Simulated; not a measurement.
**Two layered crystals and their alternating stack: MoSeS and Mo2SeS3 by DFT and G0W0**

Wanted: a short ladder of methods on each member of a series (MoSeS and Mo2SeS3; two layered crystals and their alternating stack).

Method: PBEsol, HSE06 and G0W0, plane waves, PAW.

The structure was built from a prototype and need not be the compound's stable phase.

## 1. The starting structure

The structure is hexagonal, space group P6_3mc (No. 186). The conventional cell has a = 3.167 Å, b = 3.167 Å, c = 12.010 Å, α = 90.00°, β = 90.00°, γ = 120.00°. Nearest to Mo lie 3 S at 2.38 Å and 3 Se at 2.50 Å. Nearest to S lie 3 Mo at 2.38 Å. Se has 3 Mo at 2.50 Å nearest. It derives from Mo1S1Se1. Farther neighbours and most contacts between anions are not listed.

As a file:

```cif
data_structure
_symmetry_space_group_name_H-M 'P 1'
_symmetry_Int_Tables_number 1
_cell_length_a 3.1671
_cell_length_b 3.1671
_cell_length_c 12.0096
_cell_angle_alpha 90.000
_cell_angle_beta 90.000
_cell_angle_gamma 120.000
_cell_volume 104.32
loop_
_atom_site_label
_atom_site_type_symbol
_atom_site_fract_x
_atom_site_fract_y
_atom_site_fract_z
_atom_site_occupancy
Mo1 Mo 0.33333 0.66667 0.25500 1
S2 S 0.66667 0.33333 0.38220 1
Se3 Se 0.66667 0.33333 0.11280 1
Mo4 Mo 0.66667 0.33333 0.75500 1
S5 S 0.33333 0.66667 0.88220 1
Se6 Se 0.33333 0.66667 0.61280 1
```

The structure was relaxed with PBEsol-D3(BJ).

## 2. MoSeS, MoSSe, bulk stacked antiparallel: PBEsol

The cheap functional maps the bands first; the places of the edges decide which points the dearer methods must see.

This step: DFT, PBEsol, plane waves, PAW; PAW set soft_1.

Contents of input.yaml:

```yaml
crystal:
  lattice:
    - [3.1671178746, 0.0, 0.0]
    - [-1.5835589373, 2.7428045362, 0.0]
    - [0.0, 0.0, 12.0096143063]
  atoms:
    - { symbol: Mo, position: [0.3333333333, 0.6666666667, 0.2550024429] }
    - { symbol: S, position: [0.6666666667, 0.3333333333, 0.382195575] }
    - { symbol: Se, position: [0.6666666667, 0.3333333333, 0.1128019821] }
    - { symbol: Mo, position: [0.6666666667, 0.3333333333, 0.7550024429] }
    - { symbol: S, position: [0.3333333333, 0.6666666667, 0.882195575] }
    - { symbol: Se, position: [0.3333333333, 0.6666666667, 0.6128019821] }
kpoints:
  mp_grid: { grid: [12, 12, 2] }
  band_path:
    path:
      - [[0.0, 0.0, 0.0], [0.5, 0.0, 0.0], [0.33333333, 0.33333333, 0.0], [0.0, 0.0, 0.0], [0.0, 0.0, 0.5], [0.5, 0.0, 0.5], [0.33333333, 0.33333333, 0.5], [0.0, 0.0, 0.5]]
      - [[0.5, 0.0, 0.5], [0.5, 0.0, 0.0]]
      - [[0.33333333, 0.33333333, 0.5], [0.33333333, 0.33333333, 0.0]]
    npoints: 10
hamiltonian:
  xc: pbesol
  pseudopotentials: { kind: paw, paw: { folder: soft_1 }, xc_functional: pbe }
scf:
  occupations: { method: fermi_dirac, width: 0.02 }
  n_extra_bands: 6
output:
  eigenvalues: true
  forces: true
  stress: true
  write_density: true
  write_potential: true
  elf: true
  volumetric_format: npy
```

Started as:

```
$ dft run input.yaml --threads 2 --pin off --max-ram 92160MiB --backend cuda --events-out ev --progress --plain --runs-dir out --devices 1 --max-vram 13GiB
```

Numbers of over 12 decimals in the logs are rounded to 6 here.

The log of the run:

```text
scf.n_extra_bands = 6 over 36 filled bands (N_el = 72.0): the run solves 42 bands
GPUs: using 1 of 1 available (devices: 1).
Engine: dft, x86_64-unknown-linux-gnu
Pseudopotentials: kind: paw
Pseudopotential: Mo, paw, valence charge 14, recommended cutoff 420 eV (normal), soft_1/Mo.paw
Pseudopotential: S, paw, valence charge 6, recommended cutoff 420 eV (normal), soft_1/S.paw
Pseudopotential: Se, paw, valence charge 16, recommended cutoff 420 eV (normal), soft_1/Se.paw
Functional definition: PBEsol
  exchange = pbesol_x
  correlation = pbesol_c
device memory: the entry about to start is reckoned to put 3.1 GiB on a device that reports 45.1 GiB free (of which the cap on the GPU budget leaves the run 13.0 GiB)
GPU FFT provider: cuFFT
GPU libraries: cuBLAS 13.8.2, cuFFT 12.4.0, cuSOLVER 12.3.4
Crystal: 6 atoms, lattice volume = 104.325 Å³
Basis set: ecut = 420 eV, 2045 PW (Γ), exchange–correlation on 48×48×162 points (8 copies of the dense FFT grid, shifted against one another)
Bands: 42, of which v1, the nominal top of the filled ones, is band 36 counted from 1 (35 counted from 0)
Symmetry: 12 space group operations
Space group: P63mc (ITA 186), of the structure as read, at distance tolerance 4.7e-5 Å
k-points: 38 of 288
Non-local potential: Mo, projectors of the file, l = 0: 3, l = 1: 2, l = 2: 2, l = 3: 1
Non-local potential: S, projectors of the file, l = 0: 2, l = 1: 2, l = 2: 1
Non-local potential: Se, projectors of the file, l = 0: 2, l = 1: 2, l = 2: 3, l = 3: 1
PAW form: soft (Blöchl's): semilocal exchange-correlation on the pseudo side does not see the compensation charge
PAW frozen core: Mo, regenerated for the run's functional, and the local potential with it (the file was generated under x = pbe(κ = 0.804, μ = 0.219515), c = pbe(β = 0.066725))
PAW frozen core: S, regenerated for the run's functional, and the local potential with it (the file was generated under x = pbe(κ = 0.804, μ = 0.219515), c = pbe(β = 0.066725))
PAW frozen core: Se, regenerated for the run's functional, and the local potential with it (the file was generated under x = pbe(κ = 0.804, μ = 0.219515), c = pbe(β = 0.066725))
PAW one-centre angular grid: Mo, 590 points (default); XC on 64 Gauss nodes
PAW one-centre angular grid: S, 110 points (default); XC on 64 Gauss nodes
PAW one-centre angular grid: Se, 590 points (default); XC on 64 Gauss nodes
Initial density: superposition of atomic densities (chi_scale 0.1, normalization cell, long waves kept (reshape's long-wave potential 0.06 eV rms))
Initial wavefunctions: pseudopotential atomic-orbital guess
GPU buffer pool allocated for 46656 grid points (all kernels)
GPU transforms: local potential and band sums: pruned to the plane-wave sphere, on 24×24×81
[...]
SCF iter   5: F=—  HF=-22418.164620 eV  |F-HF|=—  |Δ(HF+E_count)|=   1.93e-3  Δρ=6.78e-4  dr2=8.26e-4  ethr=6.76e-6  ⟨swp⟩=2.0  Hψ=3076  notcnv=0  defer=19
SCF iter   6: F=—  HF=-22418.164844 eV  |F-HF|=—  |Δ(HF+E_count)|=   2.24e-4  Δρ=2.27e-4  dr2=5.28e-5  ethr=1.15e-6  ⟨swp⟩=3.0  Hψ=2984  notcnv=0  defer=19
SCF iter   7: F=—  HF=-22418.164999 eV  |F-HF|=—  |Δ(HF+E_count)|=   1.55e-4  Δρ=5.11e-5  dr2=2.38e-6  ethr=7.33e-8  ⟨swp⟩=2.3  Hψ=2582  notcnv=0  defer=19
SCF iter   8: F=—  HF=-22418.165001 eV  |F-HF|=—  |Δ(HF+E_count)|=   2.48e-6  Δρ=9.74e-6  dr2=1.12e-7  ethr=3.31e-9  ⟨swp⟩=2.0  Hψ=2261  notcnv=0  defer=19
SCF iter   9: F=-22418.165002 eV  HF=-22418.165002 eV  |F-HF|=2.62e-10  |Δ(HF+E_count)|=   1.15e-7  Δρ=3.99e-6  dr2=9.41e-9  ethr=1.39e-10  ⟨swp⟩=15.9  Hψ=17071  notcnv=0
SCF 1 converged in 9 iterations: F = -22418.165002 eV  dr2 = 9.41e-9
[...]
device memory: the entry about to start is reckoned to put 1.5 GiB on a device that reports 48.9 GiB free (of which the cap on the GPU budget leaves the run 13.0 GiB)
NSCF: frozen V_eff on 93 k-points
SCF converged after 9 iterations
Free energy (F): -22418.165002 eV
Harris-Foulkes:  -22418.165002 eV  (|F-HF|=2.62e-10)
Internal energy: -22418.165002 eV  (E = F + TS)
E sigma→0 (E₀):  -22418.165002 eV
Entropy (-TS):   -0.000000 eV (-0.000 meV/atom)
Fermi energy:    13.404330 eV
--- Per-component energies (eV) ---
  E_band       = -897.216017
  E_kinetic    = 1285.181144
  E_local      = -8274.222107  (includes V_loc(G=0)·N_el)
  E_nonlocal   = -335.549270
  E_hartree    = 3968.106175
  E_xc         = -699.654275
  E_vxc        = -789.691761  (∫ρ·V_xc dr)
  E_paw        = -11665.665439  (= ΣΔE_a)
  E_vpaw       = -719.145857  (= ΣTr[D̂ρ^β])
  E_aug_tail   = -0.000633  (compensation charges beyond the density's cutoff)
  E_ewald      = -6698.919998
  E_core_change = 2.559402  (= ΣΔE_core)
  E_smearing   = -0.000000  (= −TS)
  E_closure    = 0.000000  (closes the sum)
  Σ components = -22418.165002   (vs F -22418.165002, Δ=0.00e0)
--- Forces (eV/Å), atoms counted from 1 ---
  atom   1  Mo     0.00000000    -0.00000000    -0.00224551
  atom   2  S      0.00000000     0.00000000    -0.01467885
  atom   3  Se     0.00000000     0.00000000     0.01687236
  atom   4  Mo     0.00000000     0.00000000    -0.00224551
  atom   5  S      0.00000000    -0.00000000    -0.01467885
  atom   6  Se    -0.00000000    -0.00000000     0.01687236
  max |Σ_I F_I| component: 1.04e-4 eV/Å
--- Stress (GPa, compression-positive) ---
        4.107828       0.000000      -0.000000
        0.000000       4.107828       0.000000
       -0.000000       0.000000       4.203833
  P = ⅓ Tr σ = 4.1398 GPa (41.398 kbar)
--- Band table (eV; the first three rows and the last of 38) ---
  k-point 0: bands = [... 32 lower, 11.3658, 11.4702, 12.5415, 13.1714, 15.3652, 15.3652, 15.3690, 15.3690, ... 2 higher]
  k-point 1: bands = [... 32 lower, 11.3226, 11.3226, 12.9902, 12.9902, 15.3596, 15.3596, 15.3596, 15.3596, ... 2 higher]
  k-point 2: bands = [... 32 lower, 11.3343, 11.5449, 12.5759, 12.9200, 15.2384, 15.2785, 15.3263, 15.4072, ... 2 higher]
  k-point 37: bands = [... 32 lower, 10.1639, 10.1639, 12.3643, 12.3643, 14.2500, 14.2500, 15.0788, 15.0788, ... 2 higher]
```

Run time: 9 s. Hardware: 1 × NVIDIA H100 80GB HBM3 (shared by 6 runs) with 2 threads of AMD EPYC 7R13 (Zen 3), shared host; peak memory 1 GiB.

The column dr2 measures how far the density is from self-consistency, as an energy; F and HF (Harris–Foulkes) agree once it is small.

Numbers from this step:

| Item | Value |
| --- | --- |
| pressure | 4.140 GPa |
| filled bands | 36 |
| gap | 0.5019 eV |
| valence top at | Γ |
| conduction bottom at | k = (0.167, 0.167, 0.000) |
| least direct gap | 1.695 eV |

The gap is indirect, with the least direct gap 1.19 eV higher. The pressure of 4 GPa says that this functional would expand the cell; it is kept.

The electronic bands at the labelled points (eV, zero at the top of the highest nominally filled band):

```
    point  band 33  band 34  band 35  band 36  band 37  band 38  band 39  band 40
        Γ    -1.81    -1.70    -0.63     0.00     2.19     2.19     2.20     2.20
  halfway    -2.02    -1.85    -1.56    -1.43     0.96     1.51     1.81     1.95
        M    -1.61    -1.58    -1.43    -1.16     1.57     1.65     1.75     2.24
  halfway    -2.85    -2.32    -1.18    -0.86     1.35     1.56     1.87     2.14
        K    -2.65    -2.65    -0.93    -0.62     1.07     1.07     1.21     2.67
  halfway    -1.90    -1.80    -1.43    -1.36     0.50     1.48     1.62     1.72
        Γ    -1.81    -1.70    -0.63     0.00     2.19     2.19     2.20     2.20
  halfway    -1.82    -1.82    -0.43    -0.04     2.19     2.19     2.19     2.19
        A    -1.85    -1.85    -0.18    -0.18     2.19     2.19     2.19     2.19
  halfway    -2.07    -2.07    -1.51    -1.51     1.38     1.38     1.70     1.70
        L    -1.50    -1.50    -1.37    -1.37     1.60     1.60     2.02     2.02
  halfway    -2.73    -2.73    -1.01    -1.01     1.46     1.46     2.14     2.14
        H    -3.01    -3.01    -0.81    -0.81     1.08     1.08     1.91     1.91
  halfway    -1.93    -1.93    -1.42    -1.42     0.95     0.95     1.77     1.77
        A    -1.85    -1.85    -0.18    -0.18     2.19     2.19     2.19     2.19
jump to L    -1.50    -1.50    -1.37    -1.37     1.60     1.60     2.02     2.02
  halfway    -1.57    -1.52    -1.45    -1.22     1.58     1.63     1.84     2.18
        M    -1.61    -1.58    -1.43    -1.16     1.57     1.65     1.75     2.24
jump to H    -3.01    -3.01    -0.81    -0.81     1.08     1.08     1.91     1.91
  halfway    -2.78    -2.78    -0.90    -0.69     1.08     1.08     1.41     2.48
        K    -2.65    -2.65    -0.93    -0.62     1.07     1.07     1.21     2.67
```

## 3. MoSeS, MoSSe, bulk stacked antiparallel: G0W0

Now the one-shot GW correction: screening in the RPA, then the self-energy of the levels asked for. This step takes PAW set soft_1 files.

This step: G0W0 on PBEsol, plane waves, PAW; PAW set soft_1.

input.yaml, the sections that differ from step 2:

```yaml
kpoints:
  mp_grid: { grid: [9, 9, 2] }
scf:
  occupations: { method: fixed }
gw:
  n_empty_bands: 435
  ecut_chi: 150.0
  qp_bands: [v2, c2]
  qp_kpoints: band_edges
  screening: { model: contour_deformation }
# crystal, hamiltonian: as in step 2
# output: removed
```

The log of the run:

```text
GPUs: using 1 of 1 available (devices: 1).
[...]
GPU FFT provider: cuFFT
GPU libraries: cuBLAS 13.8.2, cuFFT 12.4.0, cuSOLVER 12.3.4
Crystal: 6 atoms, lattice volume = 104.325 Å³
Basis set: ecut = 420 eV, 2045 PW (Γ)
Bands: 44, of which v1, the nominal top of the filled ones, is band 36 counted from 1 (35 counted from 0)
Symmetry: 12 space group operations
[...]
k-points: 24 of 162
[...]
GPU buffer pool allocated for 46656 grid points (all kernels)
[...]
SCF iter   1: F=—  HF=-22419.913396 eV  |F-HF|=—  |Δ(HF+E_count)|=         —  Δρ=5.24e-2  dr2=5.83e0  ethr=3.10e-3  ⟨swp⟩=4.9  Hψ=3711  notcnv=0  defer=121
[...]
SCF iter  10: F=-22418.164912 eV  HF=-22418.164912 eV  |F-HF|=5.93e-10  |Δ(HF+E_count)|=   1.03e-7  Δρ=2.51e-6  dr2=4.50e-9  ethr=1.39e-10  ⟨swp⟩=9.9  Hψ=3893  notcnv=0
SCF 1 converged in 10 iterations: F = -22418.164912 eV  dr2 = 4.50e-9
[...]
NSCF: frozen V_eff on 24 k-points, pencils in batches of 32, up to order 176
[...]
NSCF: frozen V_eff on 24 k-points
G₀W₀ screening: q 1/24
[... further progress lines ...]
[...]
SCF converged after 10 iterations
Free energy (F): -22418.164912 eV
[...]
Internal energy: -22418.164912 eV  (E = F + TS)
E sigma→0 (E₀):  -22418.164912 eV
Fermi energy:    13.171402 eV
[...]
--- Band table (eV; the first three rows and the last of 24) ---
  k-point 0: bands = [... 32 lower, 11.3658, 11.4702, 12.5415, 13.1714, 15.3652, 15.3652, 15.3690, 15.3690, ... 4 higher]
  k-point 1: bands = [... 32 lower, 11.3226, 11.3226, 12.9902, 12.9902, 15.3596, 15.3596, 15.3596, 15.3596, ... 4 higher]
  k-point 2: bands = [... 32 lower, 11.2960, 11.5685, 12.5254, 12.7307, 15.1112, 15.1895, 15.2387, 15.2903, ... 4 higher]
  k-point 23: bands = [... 32 lower, 10.1639, 10.1639, 12.3643, 12.3643, 14.2500, 14.2500, 15.0788, 15.0788, ... 4 higher]
--- G₀W₀: contour deformation, 8 samples at zero and on the imaginary axis and 1 off it, 162 q-points, 435 empty bands' worth ---
  eigenvalues of the whole cell's RPA ε∞ on this k-mesh (on a slab, of 1 + 4πα/V) = 9.7976, 16.3260, 16.3260; static W/v taken at q = 0 is 0.072227
  bands read: the sum over 471 bands ends inside a degenerate multiplet in 12 slots, whose members it reads at an even weight; the widest, k=1: bands 469 to 472 (counted from 1) at 3/4 each
  gw.qp_kpoints: band_edges: 17 of 24 stored k-points solved, in 1 pass; an edge of the gap read off the rows below is read off those points alone
    valence top: of the k-points left out ik 16 came nearest to being solved in a further pass, in band 36 (counted from 1, as in the quasiparticle table): it holds the edge there only if its correction is more favourable than any solved in that band by at least 0.856 eV; those differ by 0.377 eV
    conduction bottom: of the k-points left out ik 15 came nearest to being solved in a further pass, in band 37 (counted from 1, as in the quasiparticle table): it holds the edge there only if its correction is more favourable than any solved in that band by at least 0.663 eV; those differ by 0.242 eV
    ik  band        ε_KS         Σx   Σc(E_QP)       V_xc       Z   E_QP_lin       E_QP  E_QP is
     0    35     12.5415   -18.4109     1.3341   -16.7200  0.7601    12.1831    12.1848  root
     0    36     13.1714   -19.6653     0.2829   -19.3560  0.7463    13.1450    13.1450  root
     0    37     15.3652   -13.9361    -4.3813   -18.6145  0.7424    15.6639    15.6623  root
     0    38     15.3652   -13.9361    -4.3813   -18.6145  0.7424    15.6639    15.6623  root
     1    35     12.9902   -19.3272     0.5875   -18.6306  0.7502    12.8810    12.8811  root
     1    36     12.9902   -19.3272     0.5875   -18.6306  0.7502    12.8810    12.8811  root
     1    37     15.3596   -13.8833    -4.3705   -18.5370  0.7407    15.6444    15.6429  root
     1    38     15.3596   -13.8833    -4.3705   -18.5370  0.7407    15.6444    15.6429  root
[...]
23    35     12.3643   -18.8079     0.3510   -18.5049  0.7450    12.4123    12.4123  root
    23    36     12.3643   -18.8079     0.3510   -18.5049  0.7450    12.4123    12.4123  root
    23    37     14.2500   -16.0793    -4.0818   -20.5833  0.7372    14.6750    14.6722  root
    23    38     14.2500   -16.0793    -4.0818   -20.5833  0.7372    14.6750    14.6722  root
```

Wall time 1.8 min (1 × NVIDIA H100 80GB HBM3 (shared by 6 runs) with 2 threads); peak memory 2.4 GiB; 2.8 min of CPU time.

Numbers from this step:

```
bands summed                                 : 471
RPA ε∞ on this mesh (eigenvalues)            : 9.798, 16.33, 16.33
plane waves in the screening matrix          : 461
q-points in the mesh                         : 162
G0W0 gap on the mesh                         : 0.9382 eV
k of the valence top                         : 0, 0, 0
k of the conduction bottom                   : 0.1111, 0.2222, 0
starting gap on the mesh                     : 0.5990 eV
Z at the valence top                         : 0.7463
Z at the conduction bottom                   : 0.7557
least direct G0W0 gap on the computed points : 2.063 eV
```

The gap on the mesh goes from 0.60 eV to 0.94 eV, a correction of +0.34 eV. Between the two edge states, bare exchange in place of the xc potential would open the gap by 4.43 eV, and correlation takes back 4.09 eV. The start differs from the 0.50 eV found before because this mesh misses an edge.

## 4. MoSeS, MoSSe, bulk stacked antiparallel: HSE06

HSE06 mixes in a quarter of exact exchange at short range. Exchange couples all pairs of k points, which makes a full band path dear, so levels are read on the mesh and at chosen points.

This step: DFT, HSE06, plane waves, PAW; PAW set soft_1.

Changes to input.yaml since step 3:

```diff
@@ -13,13 +13,20 @@
 kpoints:
-  mp_grid: { grid: [9, 9, 2] }
+  mp_grid: { grid: [6, 6, 2] }
+  band_path:
+    path:
+      - [0.0, 0.0, 0.0]
+      - [0.5, 0.0, 0.0]
+      - [0.33333333, 0.33333333, 0.0]
+      - [0.0, 0.0, 0.5]
+      - [0.5, 0.0, 0.5]
+      - [0.33333333, 0.33333333, 0.5]
+      - [0.1666666667, 0.1666666667, 0.0]
+    npoints: 1
 hamiltonian:
-  xc: pbesol
-  pseudopotentials: { kind: paw, paw: { folder: soft_1 }, xc_functional: pbe }
+  xc: hse06
+  pseudopotentials: { kind: paw, paw: { folder: soft_1 } }
 scf:
   occupations: { method: fixed }
-gw:
-  n_empty_bands: 435
-  ecut_chi: 150.0
-  qp_bands: [v2, c2]
-  qp_kpoints: band_edges
-  screening: { model: contour_deformation }
+  n_extra_bands: 6
+output:
+  eigenvalues: true
```

The log of the run:

```text
[...]
GPUs: using 1 of 1 available (devices: 1).
[...]
davidson cushion auto → on  (no smearing: the cushion is to keep the highest requested band from converging to the state above it; pin scf.eigensolver.cushion to override)
[...]
GPU FFT provider: cuFFT
GPU libraries: cuBLAS 13.8.2, cuFFT 12.4.0, cuSOLVER 12.3.4
Crystal: 6 atoms, lattice volume = 104.325 Å³
Basis set: ecut = 420 eV, 2045 PW (Γ)
Bands: 42, of which v1, the nominal top of the filled ones, is band 36 counted from 1 (35 counted from 0)
Symmetry: 12 space group operations
[...]
k-points: 14 of 72
[...]
GPU buffer pool allocated for 46656 grid points (all kernels)
[...]
SCF iter   1: F=—  HF=-22660.119921 eV  |F-HF|=—  |Δ(HF+E_count)|=         —  Δρ=5.15e-2  dr2=5.67e0  ethr=1.00e-1  ⟨swp⟩=4.0  Hψ=1667  notcnv=0
[...]
hybrid outer 2: dexx = +5.844e-6 eV, tail = 6.19e-8 eV, Δε = 2.49e-3 eV (about 7.45e-5 eV left of the loop's levels)
[...]
hybrid SCF converged: 2 outer / 11 inner (+8 warm-up), last move |dexx| = 5.84e-6 eV, tail = 6.19e-8 eV
Stability not checked: this state was not tested for a lower state beside it, because the functional holds exact exchange (a hybrid, or Hartree-Fock), whose exchange loop this test does not read (fock_operator; see scf.lower_state_search)
Free energy (F): -22666.768465 eV
Frozen-core exchange: fock
[...]
Internal energy: -22666.768465 eV  (E = F + TS)
E sigma→0 (E₀):  -22666.768465 eV
Fermi energy:    12.944502 eV
[...]
--- Band table (eV; the first three rows and the last of 14) ---
  k-point 0: bands = [... 32 lower, 10.9650, 11.0833, 12.1432, 12.9445, 15.8100, 15.8100, 15.8151, 15.8151, ... 2 higher]
  k-point 1: bands = [... 32 lower, 10.9144, 10.9144, 12.7141, 12.7141, 15.8044, 15.8044, 15.8044, 15.8044, ... 2 higher]
  k-point 2: bands = [... 32 lower, 10.6604, 11.1865, 11.8472, 11.9396, 14.9644, 15.3674, 15.4076, 15.7123, ... 2 higher]
  k-point 13: bands = [... 32 lower, 9.5232, 9.5232, 12.1239, 12.1239, 14.4935, 14.4935, 15.5488, 15.5488, ... 2 higher]
```

The job ended after 37 s (1 × NVIDIA H100 80GB HBM3 (shared by 6 runs) with 2 threads; peak memory 1.4 GiB; 43 s of CPU time).

This step gave:

```yaml
gap: 1.019 eV
valence_top_at: Γ
conduction_bottom_at: k = (0.167, 0.167, 0.000)
least_direct_gap: 2.174 eV
exact_exchange_fraction: 0.25
```

The gap stands +0.52 eV against PBEsol.

(Part 1 of 2 ends here.)

[Paths, hosts, dates, memory and timing lines, banners, echoed tables and standing remarks are left out of the program output.]

[Logs are printed without paths, hosts, clocks, repeated set-up lines and the standing remarks that a program may print on its own settings, such as how far it seeks lower states.]

[Runs of the session that timed out or met a known fault of the program may be left out.]

[Cells called generated may have been cut or substituted from an entry of the Crystallography Open Database or the Materials Project.]

[Hosts, paths, dates, database ids (printed as entryN), source tags and the programs' standing remarks are cut or masked in the printed files.]
